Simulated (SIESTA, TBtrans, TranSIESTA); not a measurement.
# Transport through 5 layers of Pd in Nb(110), on the host's in-plane sites, part 2 of 2

Aim: how much does the transmission of 5 layers of Pd in Nb(110), on the host's in-plane sites hang on the level of theory, and what does each level cost? The current runs along the third cell vector; the first and last atoms are layers of the leads.

SIESTA 5.4.2, TranSIESTA 5.4.2 and TBtrans 5.4.2; PBE, numerical atomic orbitals (DZP), PseudoDojo norm-conserving files converted to PSML; other levels are named step by step (the session's first sound run).

So far, conductance (G₀): step 4 (T(E) at 0 V, case PBE, DZP) 0.416; step 6 (transmission at zero bias, case basis SZP) 0.410; step 8 (T(E) at 0 V, case two zetas on s and p semicore shells) 0.415.

In doubt: a PseudoDojo file used here is known to give poor structures and forces (steps 10, 14, 15), which bears on pressures, cells, forces and phonons.

## (10) Transmission at zero bias, case basis TZP

This step: PBE, numerical atomic orbitals (TZP), PseudoDojo norm-conserving files converted to PSML; open system by non-equilibrium Green functions (TBtrans 5.4.2).

The input, TBT.fdf:

```
TS.Voltage 0 eV
%block TBT.k
  16 0 0 0.0
  0 18 0 0.0
  0 0 1 0.0
%endblock TBT.k
%block TBT.Contour.line
  from -1.02 eV to 1.02 eV
  delta 0.04 eV
  method mid-rule
%endblock TBT.Contour.line
TBT.T.Bulk true
TBT.DOS.Gf true
TBT.T.Eig 0
TBT.Elecs.Eta 0.0001 eV
%include DEV.fdf
```

The run is started by

```
$ OMP_NUM_THREADS=1 mpirun -n 4 tbtrans TBT.fdf > tzp.tbt0.out
```

Run time: 1.7 min. Hardware: 4 MPI ranks of AMD EPYC 9R14 (Zen 4), shared host; peak memory 0.26 GiB.

One spin. Table of transmission by energy, zero at the Fermi level:

```
energy (eV)  transmission
     -1.000         0.472
     -0.920         0.401
     -0.840         0.429
     -0.800         0.417
     -0.720         0.347
     -0.640         0.388
     -0.600         0.382
     -0.520         0.332
     -0.440         0.362
     -0.320         0.488
     -0.240         0.507
     -0.160         0.530
     -0.040         0.461
      0.000         0.406
      0.040         0.377
      0.160         0.351
      0.240         0.319
      0.320         0.298
      0.440         0.279
      0.520         0.242
      0.600         0.201
      0.720         0.168
      0.800         0.178
      0.920         0.199
      1.000         0.215
```

The conductance is 0.416 G0, within 0.5 % of that of the case PBE, DZP. Per area that is a resistance of 0.00242 Ω µm², or 1.88 fΩ m² once the contact resistance of the lead's 1.888 channels (thermal mean) is taken off.

## (11) The junction at zero bias, case functional LDA

This step: LDA, numerical atomic orbitals (DZP), PseudoDojo norm-conserving files converted to PSML; open system by non-equilibrium Green functions (TranSIESTA 5.4.2).

Changed here: functional LDA. The functional moves the levels of the channel against the Fermi level. The electrode was run again at this level first.

The input, DEV.fdf:

```
SystemLabel DEV
NumberOfAtoms 18
NumberOfSpecies 2
%block ChemicalSpeciesLabel
  1 41 Nb
  2 46 Pd
%endblock ChemicalSpeciesLabel
LatticeConstant 1.0 Ang
%block LatticeVectors
  3.320000 0.000000 0.000000
  1.660000 2.347595 0.000000
  0.000000 0.000000 40.328017
%endblock LatticeVectors
AtomicCoordinatesFormat Ang
%block AtomicCoordinatesAndAtomicSpecies
  0.000000 0.000000 1.173797 1
  1.660000 0.000000 3.521392 1
  0.000000 0.000000 5.868986 1
  1.660000 0.000000 8.216581 1
  0.000000 0.000000 10.564175 1
  1.660000 0.000000 12.911770 1
  0.000000 0.000000 15.066496 2
  1.660000 0.000000 17.028354 2
  0.000000 0.000000 18.990211 2
  1.660000 0.000000 20.952069 2
  0.000000 0.000000 22.913927 2
  1.660000 0.000000 25.068653 1
  0.000000 0.000000 27.416247 1
  1.660000 0.000000 29.763842 1
  0.000000 0.000000 32.111436 1
  1.660000 0.000000 34.459031 1
  0.000000 0.000000 36.806625 1
  1.660000 0.000000 39.154220 1
%endblock AtomicCoordinatesAndAtomicSpecies
XC.Functional LDA
XC.Authors PW92
PAO.BasisSize DZP
PAO.EnergyShift 0.01 Ry
PAO.SplitNorm 0.15
Mesh.Cutoff 300 Ry
ElectronicTemperature 300 K
Spin non-polarized
MaxSCFIterations 200
SCF.MustConverge true
SCF.DM.Tolerance 0.002
SCF.H.Tolerance 0.03 eV
TS.SCF.DM.Tolerance 0.0001
TS.SCF.H.Tolerance 2.205e-04 Ry
SCF.Mixer.Method Pulay
SCF.Mixer.Weight 0.05
SCF.Mixer.History 10
WriteMullikenPop 1
%block kgrid.MonkhorstPack
  8 0 0 0.0
  0 10 0 0.0
  0 0 2 0.0
%endblock kgrid.MonkhorstPack
%block TS.Elecs
  Left
  Right
%endblock TS.Elecs
%block TS.Elec.Left
  HS ELEC.TSHS
  DM-init bulk
  chemical-potential Left
  semi-inf-direction -A3
  electrode-position 1
  bulk true
  Eta 0.0001 eV
  Out-of-core true
  tbt.Out-of-core false
%endblock TS.Elec.Left
%block TS.Elec.Right
  HS ELEC.TSHS
  DM-init bulk
  chemical-potential Right
  semi-inf-direction +A3
  electrode-position end -1
  bulk true
  Eta 0.0001 eV
  Out-of-core true
  tbt.Out-of-core false
%endblock TS.Elec.Right
%block TS.ChemPots
  Left
  Right
%endblock TS.ChemPots
%block TS.ChemPot.Left
  mu V/2
  contour.eq
    begin
      C-Left
      T-Left
    end
%endblock TS.ChemPot.Left
%block TS.Contour.C-Left
  part circle
  from -110.0 eV + V/2 to -10 kT + V/2
  points 40
  method g-legendre
%endblock TS.Contour.C-Left
%block TS.Contour.T-Left
  part tail
  from prev to inf
  points 10
  method g-fermi
%endblock TS.Contour.T-Left
%block TS.ChemPot.Right
  mu -V/2
  contour.eq
    begin
      C-Right
      T-Right
    end
%endblock TS.ChemPot.Right
%block TS.Contour.C-Right
  part circle
  from -110.0 eV - V/2 to -10 kT - V/2
  points 40
  method g-legendre
%endblock TS.Contour.C-Right
%block TS.Contour.T-Right
  part tail
  from prev to inf
  points 10
  method g-fermi
%endblock TS.Contour.T-Right
TS.Elecs.Neglect.Principal true
TS.Contours.Eq.Pole 2.5 eV
%block TS.Contours.nEq
  neq
%endblock TS.Contours.nEq
%block TS.Contour.nEq.neq
  part line
  from -|V|/2 - 5 kT to |V|/2 + 5 kT
  delta 0.02 eV
  method mid-rule
%endblock TS.Contour.nEq.neq
Diag.ParallelOverK true
SaveElectrostaticPotential true
DM.UseSaveDM true
SolutionMethod transiesta
TS.Voltage 0 eV
TS.SCF.dQ.Converge false
TS.Contours.nEq.Eta 0.005 eV
```

The run is started by

```
$ OMP_NUM_THREADS=1 mpirun -n 4 siesta DEV.fdf > lda.scf0.out
```

Wall time 4.9 min (4 MPI ranks); peak memory 1.2 GiB.

The open region is not held to a fixed charge; it ends 6.3e-4 electron under neutrality, which is small. The largest force on an atom between the electrode layers and over 3 Å from them is 1.2 eV/Å, so this geometry lies well off its minimum at this level.

## (12) T(E) at 0 V, case functional LDA

This step: LDA, numerical atomic orbitals (DZP), PseudoDojo norm-conserving files converted to PSML; open system by non-equilibrium Green functions (TBtrans 5.4.2).

TBT.fdf is that of step 10.

The run is started by

```
$ OMP_NUM_THREADS=1 mpirun -n 4 tbtrans TBT.fdf > lda.tbt0.out
```

Elapsed: 52 s, on 4 MPI ranks; peak memory 0.23 GiB.

One spin. The transmission by energy, zero at the Fermi level:

| energy (eV) | transmission |
| --- | --- |
| -1.000 | 0.470 |
| -0.920 | 0.406 |
| -0.840 | 0.438 |
| -0.800 | 0.421 |
| -0.720 | 0.341 |
| -0.600 | 0.382 |
| -0.520 | 0.338 |
| -0.440 | 0.366 |
| -0.320 | 0.478 |
| -0.240 | 0.514 |
| -0.160 | 0.534 |
| -0.040 | 0.458 |
| 0.000 | 0.411 |
| 0.040 | 0.382 |
| 0.160 | 0.355 |
| 0.240 | 0.328 |
| 0.320 | 0.308 |
| 0.440 | 0.293 |
| 0.520 | 0.258 |
| 0.600 | 0.213 |
| 0.720 | 0.183 |
| 0.800 | 0.203 |
| 0.920 | 0.207 |
| 1.000 | 0.225 |

The conductance is 0.421 G0, 1.2 % over that of the case PBE, DZP. Per area that is a resistance of 0.00239 Ω µm², or 1.87 fΩ m² once the contact resistance of the lead's 1.911 channels (thermal mean) is taken off.

## (13) The ladder of levels

This step: transmission of one junction over levels of basis, functional and code, with cost (SIESTA post-processed).

The levels are set side by side. They share one geometry, unless a row names other leads, so they differ by the settings that each row names.

Times from shared hosts. Ladder, by row:

```
                               level  program  T at E_F, sum over listed spins  conductance (G0)  r.m.s. of T(E) from the first row  core-minutes, all zero-bias steps
                            PBE, DZP  TBtrans                           0.4057            0.4156                                  0                              30.23
                           basis SZP  TBtrans                           0.4086            0.4104                            0.02388                                9.5
two zetas on s and p semicore shells  TBtrans                           0.4049            0.4147                           0.007763                              49.62
                           basis TZP  TBtrans                           0.4063            0.4164                           0.002581                              71.25
                      functional LDA  TBtrans                           0.4108            0.4206                            0.01094                              23.92
```

1e-10 stands for smaller values and for energies where a level's lead has no channel. The transmission by energy, zero at the Fermi level:

```
energy (eV)  PBE, DZP  basis SZP  two zetas on s and p semicore shells  basis TZP  functional LDA
     -1.000     0.470      0.442                                 0.473      0.472           0.470
     -0.920     0.401      0.429                                 0.406      0.401           0.406
     -0.840     0.432      0.407                                 0.442      0.429           0.438
     -0.800     0.414      0.407                                 0.423      0.417           0.421
     -0.720     0.350      0.352                                 0.337      0.347           0.341
     -0.640     0.382      0.379                                 0.396      0.388           0.380
     -0.600     0.380      0.378                                 0.389      0.382           0.382
     -0.520     0.333      0.331                                 0.336      0.332           0.338
     -0.400     0.390      0.364                                 0.396      0.393           0.405
     -0.320     0.486      0.472                                 0.493      0.488           0.478
     -0.240     0.508      0.467                                 0.525      0.507           0.514
     -0.200     0.512      0.486                                 0.510      0.513           0.532
     -0.160     0.530      0.503                                 0.521      0.530           0.534
     -0.120     0.525      0.505                                 0.515      0.525           0.532
      0.000     0.406      0.409                                 0.405      0.406           0.411
      0.120     0.364      0.345                                 0.374      0.366           0.377
      0.200     0.331      0.308                                 0.325      0.328           0.334
      0.320     0.299      0.281                                 0.306      0.298           0.308
      0.400     0.280      0.242                                 0.292      0.279           0.291
      0.480     0.261      0.223                                 0.263      0.262           0.272
      0.600     0.202      0.169                                 0.201      0.201           0.213
      0.720     0.170      0.141                                 0.170      0.168           0.183
      0.800     0.176      0.146                                 0.183      0.178           0.203
      0.880     0.189      0.146                                 0.185      0.191           0.199
      1.000     0.213      0.196                                 0.212      0.215           0.225
```

## (14) The junction at zero bias: shift = 0.005

This step: PBE, numerical atomic orbitals (DZP), PseudoDojo norm-conserving files converted to PSML; open system by non-equilibrium Green functions (TranSIESTA 5.4.2).

Changed here: energy shift 0.005 Ry. The energy shift sets how far the orbitals reach: a smaller one gives longer tails, which matter for tunnelling. The electrode was run again at this level first.

DEV.fdf: that of step 11 with these lines changed.

```diff
@@ -34,6 +34,6 @@
 %endblock AtomicCoordinatesAndAtomicSpecies
-XC.Functional LDA
-XC.Authors PW92
+XC.Functional GGA
+XC.Authors PBE
 PAO.BasisSize DZP
-PAO.EnergyShift 0.01 Ry
+PAO.EnergyShift 0.005 Ry
 PAO.SplitNorm 0.15
```

The run is started by

```
$ OMP_NUM_THREADS=1 mpirun -n 4 siesta DEV.fdf > dzp.v0.scf0.out
```

Elapsed: 4.7 min, on 4 MPI ranks; peak memory 1.4 GiB.

The open region is not held to a fixed charge; it ends 6.0e-4 electron under neutrality, which is small. The largest force on an atom between the electrode layers and over 3 Å from them is 1.4 eV/Å, so this geometry lies well off its minimum at this level.

## (15) T(E) at 0 V: shift = 0.005

This step: PBE, numerical atomic orbitals (DZP), PseudoDojo norm-conserving files converted to PSML; open system by non-equilibrium Green functions (TBtrans 5.4.2).

TBT.fdf is that of step 12.

The run is started by

```
$ OMP_NUM_THREADS=1 mpirun -n 4 tbtrans TBT.fdf > dzp.v0.tbt0.out
```

Elapsed: 52 s, on 4 MPI ranks; peak memory 0.23 GiB.

One spin. Table of transmission by energy, zero at the Fermi level:

```
energy (eV)  transmission
     -1.000         0.465
     -0.960         0.443
     -0.880         0.383
     -0.840         0.429
     -0.800         0.424
     -0.720         0.352
     -0.680         0.364
     -0.640         0.391
     -0.560         0.364
     -0.520         0.331
     -0.440         0.362
     -0.400         0.394
     -0.360         0.409
     -0.280         0.498
     -0.240         0.499
     -0.200         0.512
     -0.120         0.520
     -0.080         0.491
     -0.040         0.463
      0.000         0.403
      0.040         0.374
      0.080         0.360
      0.120         0.359
      0.200         0.320
      0.240         0.311
      0.280         0.310
      0.360         0.276
      0.400         0.280
      0.440         0.266
      0.520         0.236
      0.560         0.217
      0.640         0.164
      0.680         0.164
      0.720         0.160
      0.800         0.167
      0.840         0.175
      0.880         0.185
      0.960         0.204
      1.000         0.206
```

The conductance is 0.414 G0, within 0.5 % of that of the case PBE, DZP. By hand: Mott's formula S = −(π²k²T/3e) d ln T/dE has the factor 7.33 µV/K × eV at 300 K; T(−0.05 eV) = 0.4699 and T(+0.05 eV) = 0.3705 give a slope of -2.38 per eV and S ≈ 17.4 µV/K, against 14.7 from the full integral. Per area that is a resistance of 0.00243 Ω µm², or 1.89 fΩ m² once the contact resistance of the lead's 1.886 channels (thermal mean) is taken off.

## (16) Outcome

| Property | Result |
| --- | --- |
| conductance, PBE, DZP | 0.416 G₀ |
| conductance, basis SZP | 0.410 G₀ |
| conductance, two zetas on s and p semicore shells | 0.415 G₀ |
| conductance, basis TZP | 0.416 G₀ |
| conductance, functional LDA | 0.421 G₀ |
| conductance, energy shift 0.005 Ry, no harm here | 0.414 G₀ |

**Reading.** The conductance is 0.416 G0 by PBE, DZP and spans 0.410 (basis SZP) to 0.421 G0 (functional LDA) over the 5 levels of the ladder counted here; side tests aren't counted. So the choice hardly matters here. In the case PBE, DZP the junction passes 22 % of what the lead's channels allow. Among rungs that give a conductance the cost spans 9.5 to 71 core-minutes on shared hosts, where costs within about 30 % count as alike and the number of cycles enters too; among the ladder's rungs the cheapest within 10 % of the conductance by PBE, DZP is basis SZP, a match at the Fermi level that need not hold over the whole curve. The geometry stands as built, unrelaxed; at zero bias the first case bears forces up to 1.4 eV/Å on atoms away from the electrode layers. The transverse mesh and the energy step were not refined, so the conductance is not shown to be converged. TranSIESTA warns that the electrodes have fewer than the 20 k-points along the current that it recommends. The film keeps the host's in-plane lattice and layer stacking, a strained phase that need not be stable. bcc stacking is not the stable structure of Pd, so the film is a hypothetical or metastable phase. Of the session's 19 records, 5 are not shown: repeated electrode runs and relaxations, cycles of the same form as earlier ones, some side tests of settings, or summaries that rest on unsound runs.

[Logs are printed without paths, hosts, clocks, repeated set-up lines and the standing remarks that a program may print on its own settings, such as how far it seeks lower states.]

[Hosts, paths, dates, database ids (printed as entryN), source tags and the programs' standing remarks are cut or masked in the printed files.]
